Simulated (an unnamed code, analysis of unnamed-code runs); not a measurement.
# Core levels around C_P in InP (F-43m)

Aim: core-level binding energies of the atoms next to C_P in InP (F-43m), against far atoms. Model: a cell of 64 host atoms with 1 P taken out and 1 C put in, relaxed beforehand.

Main program and level: unnamed code; plane-wave PAW DFT, LDA; single point of a charged defect supercell with a full core hole on one atom.

## Step 1: The starting structure

The cell holds 64 atoms: 32 In, 31 P and 1 C. Its edges and angles: a = 11.654 Å, b = 11.654 Å, c = 11.654 Å, α = 90.0°, β = 90.0°, γ = 90.0°. It derives from InP (space group F-43m). Nearest the centre at fractional (0.375, 0.375, 0.375): C8 at 0.01 Å, In34 at 2.19 Å, In19 at 2.20 Å, In12 at 2.20 Å, In57 at 2.20 Å, P7 at 4.04 Å, P38 at 4.04 Å, P37 at 4.05 Å. The cell carries charge −1.

The cell's shortest repeat is 11.7 Å.

## Step 2: A core hole on one atom

The cell is charged (−1), so each hole is a run of its own, at one more unit of charge.

File core.qm1.P_a/input.yaml:

```yaml
crystal:
  lattice:
    - [11.65431428, 0.0, 0.0]
    - [0.0, 0.0, -11.65431428]
    - [0.0, 11.65431428, 0.0]
  atoms:
    - { symbol: In, position: [8.150116e-05, 0.00050086512, 0.00066720712] }
    - { symbol: In, position: [0.0015435278, 0.25040093686, 0.25050593016] }
    - { symbol: In, position: [0.24995356924, 0.00199866365, 0.25055731471] }
    - { symbol: In, position: [0.24996641889, 0.25037835836, 0.00214099427] }
    - { symbol: P, position: [0.12912616609, 0.12960040807, 0.37716007259] }
    - { symbol: P, position: [0.12917729963, 0.37702683598, 0.12973959429] }
    - { symbol: P, position: [0.37658928947, 0.12959305916, 0.12976597573] }
    - { symbol: C, position: [0.37482996801, 0.37529206254, 0.37544523985] }
    - { symbol: In, position: [0.00197318443, 0.00240861659, 0.49939371709] }
    - { symbol: In, position: [0.00197290617, 0.25135136235, 0.74833878237] }
    - { symbol: In, position: [0.25091994847, 0.00242701436, 0.74830080013] }
    - { symbol: In, position: [0.26598899805, 0.26648294154, 0.48424655659] }
    - { symbol: P, position: [0.12529335395, 0.12571267304, 0.87528879082] }
    - { symbol: P, position: [0.12914865681, 0.37356253943, 0.62114563412] }
    - { symbol: P, position: [0.37310596659, 0.1296060623, 0.62109514096] }
    - { symbol: P, position: [0.37485822664, 0.37528637946, 0.87543761764] }
    - { symbol: In, position: [0.00196861445, 0.49921367098, 0.00257566622] }
    - { symbol: In, position: [0.00196883912, 0.74817317025, 0.25152398608] }
    - { symbol: In, position: [0.26603034509, 0.48412321482, 0.26662261807] }
    - { symbol: In, position: [0.25087400076, 0.74814802659, 0.00257985724] }
    - { symbol: P, position: [0.12916366293, 0.62098747028, 0.37371320418] }
    - { symbol: P, position: [0.12528215808, 0.87513730782, 0.12590471811] }
    - { symbol: P, position: [0.37311572777, 0.62097373843, 0.12973888134] }
    - { symbol: P, position: [0.37485739883, 0.87527981114, 0.37543297981] }
    - { symbol: In, position: [0.00155407339, 0.50018634411, 0.50033316869] }
    - { symbol: In, position: [6.142872e-05, 0.7500649745, 0.75018705786] }
    - { symbol: In, position: [0.2499441683, 0.50019535025, 0.74876098206] }
    - { symbol: In, position: [0.24996948207, 0.74858168599, 0.50034430969] }
    - { symbol: P, position: [0.12525358701, 0.62485427556, 0.87559630157] }
    - { symbol: P, position: [0.12529911842, 0.87544068681, 0.62500359661] }
    - { symbol: P, position: [0.37659038196, 0.62097339673, 0.6211553777] }
    - { symbol: P, position: [0.37482032112, 0.87528507933, 0.87546164306] }
    - { symbol: In, position: [0.49878658825, 0.00241243684, 0.002571341] }
    - { symbol: In, position: [0.48365609907, 0.26646566204, 0.26665269438] }
    - { symbol: In, position: [0.747726731, 0.00242196698, 0.2514893156] }
    - { symbol: In, position: [0.7476820185, 0.25134862233, 0.00257576195] }
    - { symbol: P, position: [0.62055175901, 0.12959861981, 0.37370537552] }
    - { symbol: P, position: [0.62052099635, 0.37355260899, 0.12978643995] }
    - { symbol: P, position: [0.87468332025, 0.12572813075, 0.12585639461] }
    - { symbol: P, position: [0.87485658751, 0.37528222732, 0.37543763881] }
    - { symbol: In, position: [0.49975194783, 0.00199240211, 0.50032740977] }
    - { symbol: In, position: [0.4997366589, 0.25039918552, 0.74870568762] }
    - { symbol: In, position: [0.74961813326, 0.00051633148, 0.75023419891] }
    - { symbol: In, position: [0.74817000682, 0.25037240563, 0.50034127574] }
    - { symbol: P, position: [0.62438491733, 0.12573703828, 0.87558769894] }
    - { symbol: P, position: [0.6205627758, 0.37701961499, 0.6211188121] }
    - { symbol: P, position: [0.875016769, 0.12571881929, 0.62502995262] }
    - { symbol: P, position: [0.87482049573, 0.37528698143, 0.87544751904] }
    - { symbol: In, position: [0.49976071702, 0.50017808156, 0.00214252729] }
    - { symbol: In, position: [0.49975105866, 0.74859708762, 0.25051405086] }
    - { symbol: In, position: [0.7481488439, 0.50019113155, 0.25055774965] }
    - { symbol: In, position: [0.74964533956, 0.75004589161, 0.00065912922] }
    - { symbol: P, position: [0.62049745376, 0.620960295, 0.37717085038] }
    - { symbol: P, position: [0.6244309765, 0.87544450181, 0.12585655417] }
    - { symbol: P, position: [0.87501703674, 0.62485196912, 0.12589436066] }
    - { symbol: P, position: [0.8748285461, 0.8752934925, 0.3754603517] }
    - { symbol: In, position: [0.48365174864, 0.48408772341, 0.48428290718] }
    - { symbol: In, position: [0.49878336237, 0.74817932931, 0.74833228433] }
    - { symbol: In, position: [0.74772340119, 0.49924451027, 0.7483017802] }
    - { symbol: In, position: [0.74767052346, 0.74815250128, 0.49937205822] }
    - { symbol: P, position: [0.62441189886, 0.62485746869, 0.87528061178] }
    - { symbol: P, position: [0.62440460017, 0.87514397844, 0.62501315868] }
    - { symbol: P, position: [0.87467763358, 0.62485976404, 0.62496864813] }
    - { symbol: P_a, position: [0.8748580189, 0.87528719975, 0.87543520269] }
basis:
  ecutwfc: 420
  xc_grid: 2
hamiltonian:
  xc: lda
  pseudopotentials: { kind: paw, core_hole: { P_a: "2p" } }
kpoints:
  mp_grid: { grid: [1, 1, 1] }
magnetization:
  spin_polarized: true
  initial_magnetization: 0
  spin_locking: { lock_magnetization: hard }
scf:
  occupations: { method: fermi_dirac, width: 0.01 }
  max_iter: 60
output: {}
```

Started as:

```bash
$ dft run input.yaml --threads 4 --pin off --max-ram 14131MiB --backend cpu --events-out ev --progress --plain --runs-dir out
```

Numbers of over 12 decimals in the logs are rounded to 6 here.

The log of the run:

```text
[... repeated set-up lines and file paths are left out, and long positions are rounded to six places ...]
Engine: dft, aarch64-unknown-linux-gnu
Pseudopotentials: kind: paw
Pseudopotential: In, paw, valence charge 13, recommended cutoff 420 eV (normal), In.paw
Pseudopotential: P, paw, valence charge 5, recommended cutoff 420 eV (normal), P.paw
Pseudopotential: C, paw, valence charge 4, recommended cutoff 420 eV (normal), C.paw
Pseudopotential: P_a, paw, valence charge 6, recommended cutoff 420 eV (normal), P.paw, 2p core hole on 1 atom (core spin parallel to the valence's): core energy change +180.856460 eV an atom, in the total energy; [...]
Several datasets of one element share the cell: P, P_a
Functional definition: SPW92
  exchange = slater_x
  correlation = pw_c
Crystal: 64 atoms, lattice volume = 1582.924 Å³
Basis set: ecut = 420 eV, 31103 PW (Γ), exchange–correlation on 160×160×160 points (8 copies of the dense FFT grid, shifted against one another)
Bands: 352, of which v1, the nominal top of the filled ones, is band 288 counted from 1 (287 counted from 0)
Symmetry: 1 space group operations
Space group: P1 (ITA 1), of the structure as read, at distance tolerance 1.2e-4 Å
k-points: 1
Non-local potential: In, projectors of the file, l = 0: 2, l = 1: 2, l = 2: 2, l = 3: 2
Non-local potential: P, projectors of the file, l = 0: 2, l = 1: 2, l = 2: 2
Non-local potential: C, projectors of the file, l = 0: 2, l = 1: 2, l = 2: 1
Non-local potential: P_a, projectors of the file, l = 0: 2, l = 1: 2, l = 2: 2
PAW form: soft (Blöchl's): semilocal exchange-correlation on the pseudo side does not see the compensation charge
PAW frozen core: In, regenerated for the run's functional, and the local potential with it (the file was generated under x = pbe(κ = 0.804, μ = 0.219515), c = pbe(β = 0.066725))
PAW frozen core: P, regenerated for the run's functional, and the local potential with it (the file was generated under x = pbe(κ = 0.804, μ = 0.219515), c = pbe(β = 0.066725))
PAW frozen core: C, regenerated for the run's functional, and the local potential with it (the file was generated under x = pbe(κ = 0.804, μ = 0.219515), c = pbe(β = 0.066725))
PAW frozen core: P_a, regenerated for the run's functional, and the local potential with it (the file was generated under x = pbe(κ = 0.804, μ = 0.219515), c = pbe(β = 0.066725))
PAW one-centre angular grid: In, 590 points (default); XC on 64 Gauss nodes
PAW one-centre angular grid: P, 110 points (default); XC on 64 Gauss nodes
PAW one-centre angular grid: C, 110 points (default); XC on 64 Gauss nodes
PAW one-centre angular grid: P_a, 110 points (default); XC on its mesh's 2577 points in the sphere
Initial density: superposition of atomic densities (chi_scale 0.1, normalization cell, long waves kept (reshape's long-wave potential 0.05 eV rms))
Initial wavefunctions: pseudopotential atomic-orbital guess
Functional: x = slater, c = lda
SCF iter   1: F=—  HF=-197265.494864 eV  |F-HF|=—  |Δ(HF+E_count)|=         —  Δρ=1.82e-2 (↑1.82e-2 ↓1.82e-2)  dr2=3.44e1  dr2_m=1.86e-9  M=0.000 μB ∫|m|=0.000 μB  β_m=0.30  ethr=3.10e-3  ⟨swp⟩=7.0  Hψ=2596  notcnv=0  defer=74
preconditioner: auto → Resta (q_TF=auto, 2.305 Å⁻¹)  ε∞=4.0  [insulator: Δε(μ)=0.827 eV  Ē_g=13.029 eV  σ=0.010 eV  W_gap=1.00  n_scr=340 (ndim 8)  ℏωp=22.4 eV  f_vac=0.000  D(μ)=0.00/eV (n_scr^D=0)  ε∞_Penn≈4.0]
spin=Collinear: Resta preconditioning applied to the charge; magnetization (m = ρ↑ − ρ↓) channel mixes plain (no charge-response kernel on spin).
SCF iter   2: F=—  HF=-197258.756704 eV  |F-HF|=—  |Δ(HF+E_count)|=    6.74e0  Δρ=1.21e-2 (↑1.21e-2 ↓1.21e-2)  dr2=1.27e1  dr2_m=1.88e-3  M=0.000 μB ∫|m|=0.102 μB  β_m=0.52  ethr=3.10e-3  ⟨swp⟩=2.0  Hψ=1020  notcnv=0  defer=112
SCF iter   3: F=—  HF=-197255.242332 eV  |F-HF|=—  |Δ(HF+E_count)|=    3.51e0  Δρ=4.11e-3 (↑4.11e-3 ↓4.11e-3)  dr2=1.27e0  dr2_m=8.12e-6  M=0.000 μB ∫|m|=0.128 μB  β_m=0.57  ethr=2.21e-3  ⟨swp⟩=3.0  Hψ=876  notcnv=0  defer=112
SCF iter   4: F=—  HF=-197255.003533 eV  |F-HF|=—  |Δ(HF+E_count)|=   2.39e-1  Δρ=1.37e-3 (↑1.37e-3 ↓1.37e-3)  dr2=1.71e-1  dr2_m=4.21e-5  M=0.000 μB ∫|m|=0.130 μB  β_m=0.63  ethr=2.20e-4  ⟨swp⟩=3.0  Hψ=1044  notcnv=0  defer=112
SCF iter   5: F=—  HF=-197254.986332 eV  |F-HF|=—  |Δ(HF+E_count)|=   1.72e-2  Δρ=4.14e-4 (↑4.12e-4 ↓4.14e-4)  dr2=1.22e-2  dr2_m=2.30e-6  M=0.000 μB ∫|m|=0.129 μB  β_m=0.82  ethr=2.96e-5  ⟨swp⟩=3.0  Hψ=1102  notcnv=0  defer=112
SCF iter   6: F=—  HF=-197254.989828 eV  |F-HF|=—  |Δ(HF+E_count)|=   3.50e-3  Δρ=1.09e-4 (↑1.09e-4 ↓9.33e-5)  dr2=1.32e-3  dr2_m=4.63e-6  M=0.000 μB ∫|m|=0.129 μB  β_m=0.80  ethr=2.12e-6  ⟨swp⟩=3.0  Hψ=913  notcnv=0  defer=112
SCF iter   7: F=—  HF=-197254.989773 eV  |F-HF|=—  |Δ(HF+E_count)|=   5.57e-5  Δρ=3.11e-5 (↑2.60e-5 ↓3.11e-5)  dr2=7.71e-5  dr2_m=9.24e-7  M=0.000 μB ∫|m|=0.128 μB  β_m=0.82  ethr=2.30e-7  ⟨swp⟩=3.0  Hψ=1263  notcnv=0  defer=112
SCF iter   8: F=—  HF=-197254.989657 eV  |F-HF|=—  |Δ(HF+E_count)|=   1.16e-4  Δρ=7.88e-6 (↑7.88e-6 ↓6.23e-6)  dr2=7.60e-6  dr2_m=7.57e-8  M=0.000 μB ∫|m|=0.127 μB  β_m=0.83  ethr=1.34e-8  ⟨swp⟩=3.0  Hψ=1337  notcnv=0  defer=112
SCF iter   9: F=—  HF=-197254.989657 eV  |F-HF|=—  |Δ(HF+E_count)|=   3.03e-8  Δρ=2.75e-6 (↑2.75e-6 ↓2.22e-6)  dr2=5.78e-7  dr2_m=1.11e-8  M=0.000 μB ∫|m|=0.127 μB  β_m=0.83  ethr=1.32e-9  ⟨swp⟩=3.0  Hψ=988  notcnv=0  defer=112
SCF iter  10: F=—  HF=-197254.989657 eV  |F-HF|=—  |Δ(HF+E_count)|=   3.77e-8  Δρ=6.93e-7 (↑6.14e-7 ↓6.93e-7)  dr2=3.91e-8  dr2_m=6.36e-10  M=0.000 μB ∫|m|=0.127 μB  β_m=0.83  ethr=1.74e-11  ⟨swp⟩=4.0  Hψ=1833  notcnv=0
SCF iter  11: F=-197254.989657 eV  HF=-197254.989657 eV  |F-HF|=9.02e-10  |Δ(HF+E_count)|=   4.57e-9  Δρ=2.16e-7 (↑2.16e-7 ↓2.11e-7)  dr2=4.21e-9  dr2_m=3.30e-11  M=0.000 μB ∫|m|=0.127 μB  ethr=6.79e-12  ⟨swp⟩=2.5  Hψ=1323  notcnv=0
SCF 1 converged in 11 iterations: F = -197254.989657 eV  dr2 = 4.21e-9
  greatest PAW one-centre occupation: 0.983 electrons in one spin orbital (limit 2), on the In atom at site 11 (counted from 0), in its partial waves of l = 2
SCF converged after 11 iterations
Stability checked in part: among states of this total moment the steps that led to this state did not find it unstable. No probe was made; neither looks for a lower state of another moment (fixed_total_moment; see scf.lower_state_search)
Magnetization: 0.0000 μB (288.0000 up, 288.0000 down)
Absolute magnetization: 0.1283 μB (∫|ρ↑−ρ↓|, with the PAW one-centre terms)
Spin contamination: 0.0016 ħ² per cell (⟨S²⟩ above its minimum at these occupations)
Per-site moments (μB) at R_I (Å): [(-0.00191264, 1.042691), (-0.000105596, 1.041211), (-0.000105597, 1.041194), [... 61 left out ...]
Free energy (F): -197254.989657 eV
Harris-Foulkes:  -197254.989657 eV  (|F-HF|=9.02e-10)
Internal energy: -197254.989657 eV  (E = F + TS)
E sigma→0 (E₀):  -197254.989657 eV
Fermi energy:    7.165983 (↑ 7.163340, ↓ 7.169648) eV
--- Per-component energies (eV) ---
  E_band       = -1742.334307
  E_kinetic    = 10129.249708
  E_local      = -44849.629568  (includes V_loc(G=0)·N_el)
  E_nonlocal   = 12992.909058
  E_hartree    = 17602.281397
  E_xc         = -8778.289383
  E_vxc        = -5189.388856  (∫ρ·V_xc dr)
  E_paw        = -145328.009637  (= ΣΔE_a)
  E_vpaw       = -10030.044780  (= ΣTr[D̂ρ^β])
  E_aug_tail   = 0.000924  (compensation charges beyond the density's cutoff)
  E_ewald      = -39217.047159
  E_core_change = 193.545002  (= ΣΔE_core)
  E_smearing   = -0.000000  (= −TS)
  E_closure    = -0.000000  (closes the sum)
  Σ components = -197254.989657   (vs F -197254.989657, Δ=0.00e0)
```

Run time: 31 s. Hardware: 4 threads of Arm Neoverse V1, shared host; peak memory 2.9 GiB; 2 min of CPU time.

## Step 3: The other atoms

The same input with the label on another atom. Differences of total energies between atoms of one element are shifts of the binding energy; the hole's own image term cancels, but its interaction with the images of the charged defect depends on where it sits, and is left in.

```tsv
atom	shell	distance (Å)	shift from the farthest atom (eV)	time
In34	3d	2.19	-0.27	28 s
In4	3d	4.81	-0.09	28 s
In26	3d	7.57	+0.00	28 s
P7	2p	4.04	-0.12	28 s
P16	2p	5.82	-0.09	28 s
P64	2p	10.09	+0.00	31 s
```

## Step 4: What came out

```
shift of In 3d on In34, 2.2 Å from the centre : -0.27 eV
shift of P 2p on P7, 4.0 Å from the centre    : -0.12 eV
shift of In 3d on In4, 4.8 Å from the centre  : -0.09 eV
shift of P 2p on P16, 5.8 Å from the centre   : -0.09 eV
```

What this shows: The largest shift is -0.27 eV, on In34: the images of the charged defect can move it by tenths of an eV, so its size isn't settled. Total-energy differences hold the final-state screening. The far atom is only some ångströms off, so it stands for the bulk roughly; holes see their images. Keep in mind: sampling at the zone centre alone can move energies of charged and open-shell states by tenths of an eV or more in cells of this size; LDA makes the gap too small and tends to spread out bound carriers; spin–orbit coupling, which can matter with heavy atoms, is left out.

[Logs are printed without paths, hosts, clocks, repeated set-up lines and the standing remarks that a program may print on its own settings, such as how far it seeks lower states.]

[Hosts, paths, dates, database ids (printed as entryN), source tags and the programs' standing remarks are cut or masked in the printed files.]

[For some hosts the program warned that the k-mesh of the response run may be too coarse for force constants and the static dielectric constant; such warnings are not shown here.]
